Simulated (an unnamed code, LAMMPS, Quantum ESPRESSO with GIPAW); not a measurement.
# What 23Na NMR sees in a model aluminoborosilicate glass

The model is an aluminoborosilicate glass of 41 atoms, Si2Al4B6Ca2Na4O23, relaxed by DFT.

```
Si Al B Ca Na O
1.0
     8.07614   -0.08881    0.06824
    -0.08881    8.07213    0.34936
     0.06824    0.34936    7.56982
Si Al B Ca Na O
2 4 6 2 4 23
Direct
  0.29056 0.62911 0.14718
  0.82465 0.91101 0.97573
  0.43407 0.83410 0.41540
  0.19581 0.98860 0.05916
  0.77883 0.01632 0.50697
  0.96917 0.22044 0.74697
  0.36634 0.29583 0.12218
  0.26394 0.25840 0.47375
  0.93158 0.62613 0.20311
  0.10182 0.91036 0.43795
  0.60833 0.10334 0.18780
  0.65935 0.73047 0.69308
  0.99583 0.28630 0.18425
  0.61831 0.39975 0.43139
  0.04643 0.69237 0.75075
  0.50420 0.09323 0.79299
  0.69859 0.46138 0.95204
  0.28426 0.40646 0.77297
  0.29014 0.18368 0.99939
  0.00125 0.01903 0.90972
  0.61894 0.57454 0.67306
  0.10743 0.24479 0.55779
  0.95127 0.88697 0.52646
  0.88657 0.78367 0.13730
  0.60471 0.86454 0.57210
  0.35028 0.47502 0.03730
  0.10913 0.99223 0.27110
  0.77669 0.16869 0.65728
  0.76173 0.78078 0.83034
  0.26335 0.29041 0.28914
  0.68267 0.03814 0.01770
  0.40467 0.25687 0.56733
  0.23923 0.84492 0.52447
  0.82075 0.50201 0.24100
  0.48176 0.99046 0.25605
  0.27379 0.79601 0.00684
  0.98039 0.38441 0.87948
  0.74998 0.12950 0.30428
  0.41880 0.64533 0.31137
  0.54209 0.27173 0.14329
  0.09879 0.58948 0.22844
```

Atoms are numbered through the whole cell, in this order.

```csv
atom,surroundings,mean bond (Å)
Na15,Na[5],2.574
Na16,Na[5],2.434
Na17,Na[6],2.527
Na18,Na[5],2.404
```

Q: Estimate the NMR parameters of these atoms (PBE; GIPAW shieldings, PAW field gradients).

Shifts follow from reference lines fitted to measured solids with this functional and these files. 23Na: δ = (558.5 − σ) / 1.367, zero at aqueous Na+, fitted to 5 measured sites in Na2S, Na2Si2O5, NaCl, NaF and NaOH, with a scatter of 2.9 ppm (standard error over the points kept). Those crystals were relaxed in atoms and cell by the unnamed code on the PAW set used for this model (soft_1). The σ that goes into the line is σ_iso plus the shape term of a spherical sample, 7.7 ppm here. No line is used for 43Ca: fewer than four measured compounds were at hand. Of the shifts, some of 23Na (fitted from 7.17 to 49.8 ppm) lie beyond the fitted range, where the error can exceed the scatter.

σ_iso holds no macroscopic shape term. C_Q is for 23Na.

```csv
atom,σ_iso (ppm),span (ppm),δ_iso (ppm),C_Q (MHz),η_Q
Na15,557.1,31.3,-4.7,-3.50,0.78
Na16,536.3,37.3,10.6,-5.30,0.97
Na17,536.8,33.0,10.2,3.72,0.83
Na18,529.9,36.1,15.3,-5.45,0.54
```

A cell this small, quenched at 50 K/ps, samples local units but gives no reliable shares of them. Strain and the lack of motion tend to raise the couplings of tetrahedral and modifier sites above measured ones. The response used a single k-point, (¼, ¼, ¼). In tests on three oxide cells of about 25 atoms that left errors of 1 to 3.5 ppm on Si and Al, under 1 ppm on B, Li and H and 5 to 12 ppm on O (r.m.s., against a shifted 2×2×2 mesh); other nuclei were not tested. Spans missed by up to 10 ppm on Si and Al and by tens of ppm on O, so none are given for anions. The reference line of 23Na has a scatter of 2.9 ppm.

Wall times in the study that this comes from, which may hold more runs than are used here (PBE, Na4Ca2Al4Si2B6O23, 41 atoms), on shared hosts:

| program | run | k-mesh | cutoff | hardware | wall time |
| --- | --- | --- | --- | --- | --- |
| unnamed code | SCF and fields at the nuclei | 2×2×2 | 420 eV | 4 threads of Arm Neoverse V2 | 23 s |

Each time is that of one step. Some steps read the files of earlier runs, which need not all be listed here.

[Logs are printed without paths, hosts, clocks, repeated set-up lines and the standing remarks that a program may print on its own settings, such as how far it seeks lower states.]

[Hosts, paths, dates, database ids (printed as entryN), source tags and the programs' standing remarks are cut or masked in the printed files.]

[Where a shifted k mesh is named, it is that of the shielding runs; field gradients and relaxations by the unnamed code can have run on the unshifted mesh.]

[This study's Quantum ESPRESSO runs used a patched development version (8.0dev).]
